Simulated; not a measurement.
## free-standing square Ni monolayer: parallel and opposed starts

Aim: find out whether free-standing square Ni monolayer carries moments, and which collinear order costs least.

Calculated with an electronic-structure code; PBE; plane-wave spin-polarised DFT, collinear, PAW, relaxation of atoms; PAW set soft_1.

## (1) Set-up

The cell holds 1 atom: 1 Ni. Cell: a = 2.976 Å, b = 2.976 Å, c = 14.000 Å, α = 90.0°, β = 90.0°, γ = 90.0°. model lattice. Vacuum lies along c.

## (2) A first, coarse relaxation

input.yaml

```yaml
crystal:
  lattice:
    - [2.976, 0.0, 0.0]
    - [0.0, 2.976, 0.0]
    - [0.0, 0.0, 14.0]
  atoms:
    - { symbol: Ni, position: [0.0, 0.0, 0.5], spin: 1.0 }
magnetization:
  spin_polarized: true
kpoints:
  mp_grid: { grid: [8, 8, 1] }
hamiltonian:
  xc: pbe
  pseudopotentials: { kind: paw, paw: { folder: soft_1 } }
scf:
  occupations: { method: fermi_dirac, width: 0.15 }
  lower_state_search: "off"
relax:
  adjacent_minimum: "off"
  f_tol: 0.05
  max_steps: 40
```

On the command line:

```bash
$ dft run input.yaml --threads 4 --pin off --max-ram 8192MiB --backend cpu --events-out ev --progress --plain --runs-dir out
```

Numbers of over 12 decimals in the logs are rounded to 6 here.

The program printed:

```text
Engine: dft, aarch64-unknown-linux-gnu
Pseudopotentials: kind: paw
Pseudopotential: Ni, paw, valence charge 18, recommended cutoff 420 eV (normal), soft_1/Ni.paw
Functional definition: PBE
  parameter kappa = 0.804
  parameter beta = 0.066725
  exchange = pbe_x(kappa = kappa, mu = beta*pi^2/3)
  correlation = pbe_c(beta = beta)
Crystal: 1 atoms, lattice volume = 123.992 Å³
Basis set: ecut = 420 eV, 2363 PW (Γ), exchange–correlation on 40×40×192 points (8 copies of the dense FFT grid, shifted against one another)
Bands: 14, of which v1, the nominal top of the filled ones, is band 9 counted from 1 (8 counted from 0)
Symmetry: 16 space group operations
Space group: P4/mmm (ITA 123), of the structure as read, at distance tolerance 5.0e-5 Å
Magnetic group: BNS 123.339 (UNI 999), of the structure as read, at distance tolerance 5.0e-5 Å
k-points: 15 of 64
Non-local potential: Ni, projectors of the file, l = 0: 3, l = 1: 2, l = 2: 3, l = 3: 1
PAW form: soft (Blöchl's): semilocal exchange-correlation on the pseudo side does not see the compensation charge
PAW one-centre angular grid: Ni, 590 points (default); XC on 64 Gauss nodes
Initial density: superposition of atomic densities (neutral atoms: chi_scale 0, normalization atom)
Starting moments: Σ|m| = 1 μB on 1 of 1 site
Initial wavefunctions: pseudopotential atomic-orbital guess
Functional: x = pbe(κ = 0.804, μ = 0.219515), c = pbe(β = 0.066725)
SCF iter   1: F=—  HF=-5838.513355 eV  |F-HF|=—  |Δ(HF+E_count)|=         —  Δρ=8.13e-2 (↑3.56e-2 ↓8.13e-2)  dr2=1.19e1  dr2_m=6.28e-1  M=0.403 μB ∫|m|=0.409 μB  β_m=0.30  ethr=3.10e-3  ⟨swp⟩=5.0  Hψ=2207  notcnv=0
preconditioner: auto → LDOS  [metal: Δε(μ)=0.056 eV  Ē_g=8.566 eV  σ=0.150 eV  W_gap=0.09  n_scr=8 (ndim 8)  ℏωp=10.5 eV  f_vac=0.708  D(μ)=2.29/eV (n_scr^D=8)]
spin=Collinear: LDOS preconditioning applied to the charge; magnetization (m = ρ↑ − ρ↓) channel mixes plain (no charge-response kernel on spin).
SCF iter   2: F=—  HF=-5837.212833 eV  |F-HF|=—  |Δ(HF+E_count)|=    1.30e0  Δρ=1.93e-2 (↑1.78e-2 ↓1.93e-2)  dr2=1.74e0  dr2_m=2.52e-3  M=0.735 μB ∫|m|=0.749 μB  β_m=0.30  ethr=3.10e-3  ⟨swp⟩=3.0  Hψ=1104  notcnv=0  defer=5
SCF iter   3: F=—  HF=-5836.997262 eV  |F-HF|=—  |Δ(HF+E_count)|=   2.16e-1  Δρ=1.21e-2 (↑1.21e-2 ↓4.22e-3)  dr2=4.10e-1  dr2_m=2.76e-2  M=0.862 μB ∫|m|=0.872 μB  β_m=1.00  ethr=3.10e-3  ⟨swp⟩=2.3  Hψ=608  notcnv=0  defer=5
SCF iter   4: F=—  HF=-5836.959185 eV  |F-HF|=—  |Δ(HF+E_count)|=   3.81e-2  Δρ=1.21e-2 (↑4.31e-3 ↓1.21e-2)  dr2=6.59e-2  dr2_m=6.79e-2  M=1.035 μB ∫|m|=1.050 μB  β_m=1.00  ethr=2.28e-3  ⟨swp⟩=2.8  Hψ=743  notcnv=0  defer=5
SCF iter   5: F=—  HF=-5836.971015 eV  |F-HF|=—  |Δ(HF+E_count)|=   1.18e-2  Δρ=1.93e-3 (↑1.80e-3 ↓1.93e-3)  dr2=9.28e-3  dr2_m=5.43e-4  M=1.036 μB ∫|m|=1.052 μB  β_m=1.00  ethr=3.66e-4  ⟨swp⟩=2.1  Hψ=641  notcnv=0  defer=5
SCF iter   6: F=—  HF=-5836.996283 eV  |F-HF|=—  |Δ(HF+E_count)|=   2.53e-2  Δρ=1.32e-3 (↑4.15e-4 ↓1.32e-3)  dr2=1.85e-3  dr2_m=3.62e-4  M=1.037 μB ∫|m|=1.055 μB  β_m=0.30  ethr=5.15e-5  ⟨swp⟩=2.3  Hψ=721  notcnv=0  defer=4
Mixer restart at iter 6: flushing history
spin-set hold released at iteration 6 (site moments contracting): the magnetisation degrees of freedom join the quasi-Newton model from the next iteration; the mixer history was flushed
SCF iter   7: F=—  HF=-5837.004357 eV  |F-HF|=—  |Δ(HF+E_count)|=   8.07e-3  Δρ=1.77e-3 (↑3.22e-4 ↓1.77e-3)  dr2=2.94e-3  dr2_m=9.41e-4  M=1.048 μB ∫|m|=1.068 μB  β_m=0.65  ethr=1.03e-5  ⟨swp⟩=1.7  Hψ=559  notcnv=0  defer=4
SCF iter   8: F=—  HF=-5837.012500 eV  |F-HF|=—  |Δ(HF+E_count)|=   8.14e-3  Δρ=8.77e-4 (↑8.15e-4 ↓8.77e-4)  dr2=7.57e-4  dr2_m=2.92e-4  M=1.056 μB ∫|m|=1.081 μB  β_m=0.65  ethr=1.03e-5  ⟨swp⟩=2.1  Hψ=859  notcnv=0  defer=3
SCF iter   9: F=—  HF=-5837.013231 eV  |F-HF|=—  |Δ(HF+E_count)|=   7.31e-4  Δρ=1.12e-3 (↑1.13e-4 ↓1.12e-3)  dr2=1.10e-3  dr2_m=3.55e-4  M=1.067 μB ∫|m|=1.095 μB  β_m=0.82  ethr=4.21e-6  ⟨swp⟩=2.0  Hψ=733  notcnv=0  defer=2
[...]
SCF iter  13: F=—  HF=-5837.013836 eV  |F-HF|=—  |Δ(HF+E_count)|=   8.63e-5  Δρ=2.83e-4 (↑1.28e-4 ↓2.83e-4)  dr2=5.03e-5  dr2_m=3.05e-5  M=1.061 μB ∫|m|=1.093 μB  β_m=0.92  ethr=2.24e-7  ⟨swp⟩=2.0  Hψ=696  notcnv=0  defer=2
SCF iter  14: F=—  HF=-5837.014205 eV  |F-HF|=—  |Δ(HF+E_count)|=   3.69e-4  Δρ=5.05e-4 (↑4.87e-5 ↓5.05e-4)  dr2=8.26e-5  dr2_m=7.26e-5  M=1.066 μB ∫|m|=1.097 μB  β_m=0.21  ethr=2.24e-7  ⟨swp⟩=2.0  Hψ=721  notcnv=0  defer=2
SCF iter  15: F=—  HF=-5837.014331 eV  |F-HF|=—  |Δ(HF+E_count)|=   1.26e-4  Δρ=2.07e-4 (↑6.08e-5 ↓2.07e-4)  dr2=2.45e-5  dr2_m=1.32e-5  M=1.068 μB ∫|m|=1.099 μB  β_m=0.90  ethr=2.24e-7  ⟨swp⟩=2.0  Hψ=815  notcnv=0  defer=2
SCF iter  16: F=—  HF=-5837.014572 eV  |F-HF|=—  |Δ(HF+E_count)|=   2.41e-4  Δρ=1.42e-4 (↑1.38e-5 ↓1.42e-4)  dr2=7.99e-6  dr2_m=5.61e-6  M=1.072 μB ∫|m|=1.104 μB  β_m=0.95  ethr=1.36e-7  ⟨swp⟩=3.1  Hψ=806  notcnv=0  defer=2
SCF iter  17: F=—  HF=-5837.014567 eV  |F-HF|=—  |Δ(HF+E_count)|=   4.93e-6  Δρ=1.12e-4 (↑1.43e-5 ↓1.12e-4)  dr2=4.91e-6  dr2_m=3.85e-6  M=1.070 μB ∫|m|=1.101 μB  β_m=0.97  ethr=4.44e-8  ⟨swp⟩=2.0  Hψ=803  notcnv=0  defer=2
SCF iter  18: F=—  HF=-5837.014581 eV  |F-HF|=—  |Δ(HF+E_count)|=   1.35e-5  Δρ=4.54e-5 (↑1.88e-5 ↓4.54e-5)  dr2=1.97e-6  dr2_m=4.03e-7  M=1.071 μB ∫|m|=1.103 μB  β_m=0.86  ethr=2.73e-8  ⟨swp⟩=2.0  Hψ=707  notcnv=0  defer=2
SCF iter  19: F=—  HF=-5837.014581 eV  |F-HF|=—  |Δ(HF+E_count)|=   6.09e-7  Δρ=2.47e-5 (↑6.12e-6 ↓2.47e-5)  dr2=2.37e-7  dr2_m=1.74e-7  M=1.071 μB ∫|m|=1.103 μB  β_m=0.93  ethr=1.10e-8  ⟨swp⟩=2.3  Hψ=614  notcnv=0  defer=2
iter 20 did not close the SCF: its close was put off for a magnetic moment that had not settled (scf_convergence_deferred on its scf_iter line)
SCF iter  20: F=-5837.014582 eV  HF=-5837.014582 eV  |F-HF|=1.26e-8  |Δ(HF+E_count)|=   2.44e-7  Δρ=8.80e-6 (↑1.26e-6 ↓8.80e-6)  dr2=2.38e-8  dr2_m=2.22e-8  M=1.071 μB ∫|m|=1.102 μB  β_m=0.96  ethr=5.56e-10  ⟨swp⟩=4.1  Hψ=1333  notcnv=0
SCF iter  21: F=-5837.014582 eV  HF=-5837.014582 eV  |F-HF|=1.68e-10  |Δ(HF+E_count)|=   3.79e-8  Δρ=3.23e-7 (↑1.18e-7 ↓3.23e-7)  dr2=3.55e-11  dr2_m=5.25e-11  M=1.071 μB ∫|m|=1.102 μB  ethr=1.32e-10  ⟨swp⟩=2.0  Hψ=1446  notcnv=0
SCF 1 converged in 21 iterations: F = -5837.014582 eV  dr2 = 3.55e-11
[...]
relax step   1: F+E_penalty+E_count = -5837.01458174 eV  Δ(F+E_penalty+E_count) = +0.000e0 eV  max|allowed force component| = 0.000e0 eV/Å  Δτ_max = 0.0000 Å  (21 SCF iters, accepted)
SCF converged after 21 iterations
Magnetization: 1.0712 μB (9.5356 up, 8.4644 down)
Absolute magnetization: 1.1024 μB (∫|ρ↑−ρ↓|, with the PAW one-centre terms)
Spin contamination: 0.0177 ħ² per cell (⟨S²⟩ above its minimum at these occupations)
Per-site moments (μB) at R_I (Å): [(1.072289, 1.2276)]
Free energy (F): -5837.014582 eV
Harris-Foulkes:  -5837.014582 eV  (|F-HF|=1.68e-10)
Internal energy: -5836.727719 eV  (E = F + TS)
E sigma→0 (E₀):  -5836.871150 eV
Entropy (-TS):   -0.286863 eV (-286.863 meV/atom)
Fermi energy:    -2.670526 eV
--- Per-component energies (eV) ---
  E_band       = -640.289450
  E_kinetic    = 332.843124
  E_local      = -10072.284887  (includes V_loc(G=0)·N_el)
  E_nonlocal   = -109.676184
  E_hartree    = 4980.106233
  E_xc         = -106.929369
  E_vxc        = -137.428509  (∫ρ·V_xc dr)
  E_paw        = -1665.072412  (= ΣΔE_a)
  E_vpaw       = -613.955871  (= ΣTr[D̂ρ^β])
  E_aug_tail   = 0.000939  (compensation charges beyond the density's cutoff)
  E_ewald      = 804.284837
  E_smearing   = -0.286863  (= −TS)
  E_closure    = 0.000000  (closes the sum)
  Σ components = -5837.014582   (vs F -5837.014582, Δ=0.00e0)
--- Forces (eV/Å), atoms counted from 1 ---
  atom   1  Ni     0.00000000     0.00000000     0.00000000
  max |Σ_I F_I| component: 6.86e-27 eV/Å
--- Relaxed structure (1 steps of the walk, 1 accepted, 0 SCFs on fresh bases) ---
  F+E_penalty+E_count = -5837.01458174 eV   max|allowed force component| = 0.000e0 eV/Å
  atoms:
    - { symbol: Ni, position: [0.0, 0.0, 0.500000] }
```

It took 1.5 s on 4 threads of Arm Neoverse V2, shared host; peak memory 0.34 GiB.

The forces vanish from the start, and no atom moves.

## (3) Relaxation

Against step 2, at the same geometry, the k-mesh and the force threshold change.

Changes to input.yaml since step 2:

```diff
@@ -10,3 +10,3 @@
 kpoints:
-  mp_grid: { grid: [8, 8, 1] }
+  mp_grid: { grid: [12, 12, 1] }
 hamiltonian:
@@ -19,3 +19,3 @@
   adjacent_minimum: "off"
-  f_tol: 0.05
-  max_steps: 40
+  f_tol: 0.01
+  max_steps: 60
```

The program printed:

```text
[...]
Crystal: 1 atoms, lattice volume = 123.992 Å³
Basis set: ecut = 420 eV, 2363 PW (Γ), exchange–correlation on 40×40×192 points (8 copies of the dense FFT grid, shifted against one another)
Bands: 14, of which v1, the nominal top of the filled ones, is band 9 counted from 1 (8 counted from 0)
Symmetry: 16 space group operations
[...]
k-points: 28 of 144
[...]
Starting moments: Σ|m| = 1 μB on 1 of 1 site
[...]
SCF iter   1: F=—  HF=-5838.515401 eV  |F-HF|=—  |Δ(HF+E_count)|=         —  Δρ=8.08e-2 (↑3.57e-2 ↓8.08e-2)  dr2=1.18e1  dr2_m=6.14e-1  M=0.410 μB ∫|m|=0.416 μB  β_m=0.30  ethr=3.10e-3  ⟨swp⟩=5.2  Hψ=4138  notcnv=0
[...]
SCF iter  20: F=-5837.022842 eV  HF=-5837.022842 eV  |F-HF|=7.12e-10  |Δ(HF+E_count)|=   1.04e-7  Δρ=1.81e-6 (↑4.35e-7 ↓1.81e-6)  dr2=1.34e-9  dr2_m=8.63e-10  M=1.018 μB ∫|m|=1.078 μB  ethr=1.55e-10  ⟨swp⟩=2.0  Hψ=2785  notcnv=0
SCF 1 converged in 20 iterations: F = -5837.022842 eV  dr2 = 1.34e-9
[...]
relax step   1: F+E_penalty+E_count = -5837.02284186 eV  Δ(F+E_penalty+E_count) = +0.000e0 eV  max|allowed force component| = 0.000e0 eV/Å  Δτ_max = 0.0000 Å  (20 SCF iters, accepted)
SCF converged after 20 iterations
Magnetization: 1.0181 μB (9.5091 up, 8.4909 down)
Absolute magnetization: 1.0777 μB (∫|ρ↑−ρ↓|, with the PAW one-centre terms)
[...]
Per-site moments (μB) at R_I (Å): [(1.036626, 1.2276)]
Free energy (F): -5837.022842 eV
[...]
Internal energy: -5836.740327 eV  (E = F + TS)
E sigma→0 (E₀):  -5836.881584 eV
Entropy (-TS):   -0.282515 eV (-282.515 meV/atom)
Fermi energy:    -2.652386 eV
[...]
--- Relaxed structure (1 steps of the walk, 1 accepted, 0 SCFs on fresh bases) ---
  F+E_penalty+E_count = -5837.02284186 eV   max|allowed force component| = 0.000e0 eV/Å
  atoms:
    - { symbol: Ni, position: [0.0, 0.0, 0.500000] }
```

It took 2.1 s on 4 threads; peak memory 0.38 GiB.

The forces vanish from the start, and no atom moves.

## (4) Start 1: ferro +

A self-consistent run from these starting moments shows which magnetic state they lead to.

All moments start parallel, the simplest order.

Changes to input.yaml since step 3:

```diff
@@ -17,5 +17,6 @@
   lower_state_search: "off"
-relax:
-  adjacent_minimum: "off"
-  f_tol: 0.01
-  max_steps: 60
+checkpoint:
+  write: ground.run
+  compress: false
+  write_wavefunctions: false
+  write_every: 100000
```

The program printed:

```text
[...]
Crystal: 1 atoms, lattice volume = 123.992 Å³
Basis set: ecut = 420 eV, 2363 PW (Γ)
Bands: 14, of which v1, the nominal top of the filled ones, is band 9 counted from 1 (8 counted from 0)
Symmetry: 16 space group operations
[...]
k-points: 28 of 144
[...]
Starting moments: Σ|m| = 1 μB on 1 of 1 site
[...]
SCF iter   1: F=—  HF=-5838.515387 eV  |F-HF|=—  |Δ(HF+E_count)|=         —  Δρ=8.08e-2 (↑3.57e-2 ↓8.08e-2)  dr2=1.18e1  dr2_m=6.14e-1  M=0.410 μB ∫|m|=0.416 μB  β_m=0.30  ethr=3.10e-3  ⟨swp⟩=5.2  Hψ=4138  notcnv=0
[...]
SCF iter  20: F=-5837.022831 eV  HF=-5837.022831 eV  |F-HF|=1.47e-9  |Δ(HF+E_count)|=   8.75e-8  Δρ=2.85e-6 (↑1.83e-7 ↓2.85e-6)  dr2=2.64e-9  dr2_m=2.26e-9  M=1.018 μB ∫|m|=1.078 μB  ethr=2.97e-10  ⟨swp⟩=1.0  Hψ=2322  notcnv=0
SCF 1 converged in 20 iterations: F = -5837.022831 eV  dr2 = 2.64e-9
[...]
SCF converged after 20 iterations
Magnetization: 1.0181 μB (9.5091 up, 8.4909 down)
Absolute magnetization: 1.0777 μB (∫|ρ↑−ρ↓|, with the PAW one-centre terms)
[...]
Per-site moments (μB) at R_I (Å): [(1.036633, 1.2276)]
Free energy (F): -5837.022831 eV
[...]
Internal energy: -5836.740320 eV  (E = F + TS)
E sigma→0 (E₀):  -5836.881576 eV
Entropy (-TS):   -0.282511 eV (-282.511 meV/atom)
Fermi energy:    -2.652354 eV
[...]
```

The job ended after 1.9 s (4 threads; peak memory 0.36 GiB; 7 s of CPU time).

Site moment by atom:

```
atom  site moment (μB)
 Ni1              1.04
```

The run ends ferromagnetic, with moments up to 1.04 μB.

## (5) Run 2 (antiferro q=(1/2,1/2,0) +−)

Wavevectors q are in fractions of the reciprocal vectors of the first cell as typed.

Opposed moments come next; the k mesh has the same density, so that energies compare.

The cell is doubled to 2 atoms to hold this order.

input.yaml, the sections that differ from step 4:

```yaml
crystal:
  lattice:
    - [5.952, 0.0, 0.0]
    - [2.976, 2.976, 0.0]
    - [0.0, 0.0, 14.0]
  atoms:
    - { symbol: Ni, position: [0.0, 0.0, 0.5], spin: 1.0 }
    - { symbol: Ni, position: [0.5, 0.0, 0.5], spin: -1.0 }
kpoints:
  mp_grid: { grid: [6, 12, 1] }
# magnetization, hamiltonian, scf, checkpoint: as in step 4
```

The program printed:

```text
band count auto-derived: 24 (N_el = 36.0; filled up to band 18; 23 by the electrons, moments and atoms)
[...]
Crystal: 2 atoms, lattice volume = 247.984 Å³
Basis set: ecut = 420 eV, 4827 PW (Γ)
Bands: 24, of which v1, the nominal top of the filled ones, is band 18 counted from 1 (17 counted from 0)
Symmetry: 16 space group operations
[...]
k-points: 16 of 72
[...]
Starting moments: Σ|m| = 2 μB on 2 of 2 sites
Starting magnetic order: antiferromagnet; a translation exchanges its spin sublattices: spin-degenerate at every k-point
[...]
SCF iter   1: F=—  HF=-11677.007949 eV  |F-HF|=—  |Δ(HF+E_count)|=         —  Δρ=6.37e-2 (↑6.37e-2 ↓6.37e-2)  dr2=2.43e1  dr2_m=1.37e0  M=0.000 μB ∫|m|=0.771 μB  β_m=0.30  ethr=3.10e-3  ⟨swp⟩=6.4  Hψ=1769  notcnv=0  defer=1
[...]
SCF iter  18: F=-11673.953260 eV  HF=-11673.953260 eV  |F-HF|=5.43e-9  |Δ(HF+E_count)|=   1.16e-7  Δρ=1.76e-6 (↑1.76e-6 ↓1.75e-6)  dr2=9.47e-9  dr2_m=1.88e-9  M=0.000 μB ∫|m|=2.056 μB  ethr=2.78e-10  ⟨swp⟩=2.4  Hψ=757  notcnv=0
SCF 1 converged in 18 iterations: F = -11673.953260 eV  dr2 = 9.47e-9
[...]
SCF converged after 18 iterations
Magnetization: 0.0000 μB (18.0000 up, 18.0000 down)
Absolute magnetization: 2.0565 μB (∫|ρ↑−ρ↓|)
[...]
Per-site moments (μB) at R_I (Å): [(0.979357, 1.2276), (-0.979357, 1.2276)]
Free energy (F): -11673.953260 eV
[...]
Internal energy: -11673.361373 eV  (E = F + TS)
E sigma→0 (E₀):  -11673.657317 eV
Entropy (-TS):   -0.591887 eV (-295.943 meV/atom)
Fermi energy:    -2.600495 eV
[...]
```

Elapsed: 2 s, on 4 threads; peak memory 0.55 GiB.

Site moment by atom:

```
atom  site moment (μB)
 Ni1             0.979
 Ni2            -0.979
```

The run ends antiferromagnetic, with moments up to 0.979 μB, 46.2 meV an atom above the first run in free energy.

## (6) Start 3: antiferro q=(0,1/2,0) +−

The density is converged from the given moments; the state reached depends on that start.

This order needs a doubled cell of 2 atoms.

This run holds the same structure in another cell (a 5.952 → 2.976 Å, b 4.209 → 5.952 Å, γ 45.0 → 90.0°).

input.yaml, the sections that differ from step 5:

```yaml
crystal:
  lattice:
    - [2.976, 0.0, 0.0]
    - [0.0, 5.952, 0.0]
    - [0.0, 0.0, 14.0]
  atoms:
    - { symbol: Ni, position: [0.0, 0.0, 0.5], spin: 1.0 }
    - { symbol: Ni, position: [0.0, 0.5, 0.5], spin: -1.0 }
kpoints:
  mp_grid: { grid: [12, 6, 1] }
# magnetization, hamiltonian, scf, checkpoint: as in step 5
```

The program printed:

```text
[...]
Crystal: 2 atoms, lattice volume = 247.984 Å³
Basis set: ecut = 420 eV, 4777 PW (Γ)
Bands: 24, of which v1, the nominal top of the filled ones, is band 18 counted from 1 (17 counted from 0)
Symmetry: 8 space group operations
[...]
k-points: 28 of 72
[...]
Starting moments: Σ|m| = 2 μB on 2 of 2 sites
[...]
SCF converged after 20 iterations
Magnetization: 0.0000 μB (18.0000 up, 18.0000 down)
Absolute magnetization: 2.0768 μB (∫|ρ↑−ρ↓|, with the PAW one-centre terms)
[...]
Per-site moments (μB) at R_I (Å): [(1.011683, 1.2276), (-1.011683, 1.2276)]
Free energy (F): -11673.992769 eV
[...]
Internal energy: -11673.423453 eV  (E = F + TS)
E sigma→0 (E₀):  -11673.708111 eV
Entropy (-TS):   -0.569316 eV (-284.658 meV/atom)
Fermi energy:    -2.619930 eV
[...]
```

Run time: 3.3 s. Hardware: 4 threads; peak memory 0.59 GiB.

Site moment by atom:

```
atom  site moment (μB)
 Ni1              1.01
 Ni2             -1.01
```

The run ends antiferromagnetic, with moments up to 1.01 μB, 26.4 meV an atom above the first run in free energy.

## (7) Energies of the orders

Lowest of the starts tried; no proof of the ground state. Ranking, by row:

```
               typed order        final state  order kept  energy over the lowest (meV an atom)  energy (meV a magnetic atom)  largest moment (μB)  net moment (μB a cell)  atoms
                   ferro +      ferromagnetic         yes                                     0                             0                1.037                   1.018      1
  antiferro q=(0,1/2,0) +-  antiferromagnetic         yes                                 26.45                         26.45                1.012                       0      2
antiferro q=(1/2,1/2,0) +-  antiferromagnetic         yes                                  46.2                          46.2                0.979                       0      2
```

## (8) Check by the couplings

Couplings from a run on the lowest state (constrained moments), for some of the shells:

```
 pair  distance (Å)  mean J (meV)  range within the shell (meV)
Ni–Ni          2.98          5.87                             0
Ni–Ni          4.21         0.523                             0
```

With E = −Σ J e·e over ordered pairs, summed pair by pair out to 5.95 Å, the orders cost (meV a magnetic atom):

```
               typed order  self-consistent  from the couplings
                   ferro +              0.0                 0.0
  antiferro q=(0,1/2,0) +-             26.4                27.7
antiferro q=(1/2,1/2,0) +-             46.2                47.0
```

## (9) What came out

```yaml
lowest_state_found: ferromagnetic (typed ferro +)
largest_site_moment_in_that_state: 1.04 μB
net_moment_a_cell_in_that_state: 1.02 μB
next_state: antiferromagnetic, 26.4 meV a magnetic atom higher
```

Of the runs that finished, the ferromagnetic state from the start «ferro +» lies lowest, with moments up to 1.04 μB, 26 meV a magnetic atom below the next, an antiferromagnetic state. The moments on Ni change by no more than 6 % between the orders, so they keep their size. The couplings rank the orders as the self-consistent runs do; the largest miss is 1.21 meV, on an order at 26.4 meV.

What this leaves open: Only free energies at a smearing of 0.15 eV are compared; with states at the Fermi level the differences shift at zero width. Only the starts of this study were tried; further patterns, canted and longer-period orders are not in the ranking. The program's own search for lower states was off in the run that this rests on.

[Logs and program files are shortened in this print: banners, set-up blocks, solver, clock and traceback lines can be left out without a mark of their own.]

[Logs are printed without paths, hosts, clocks, repeated set-up lines and the standing remarks that a program may print on its own settings, such as how far it seeks lower states.]

[Hosts, paths, dates, database ids (printed as entryN), source tags and the programs' standing remarks are cut or masked in the printed files.]

[Where a cell is said to come from a database of computed structures, the database is the Materials Project.]
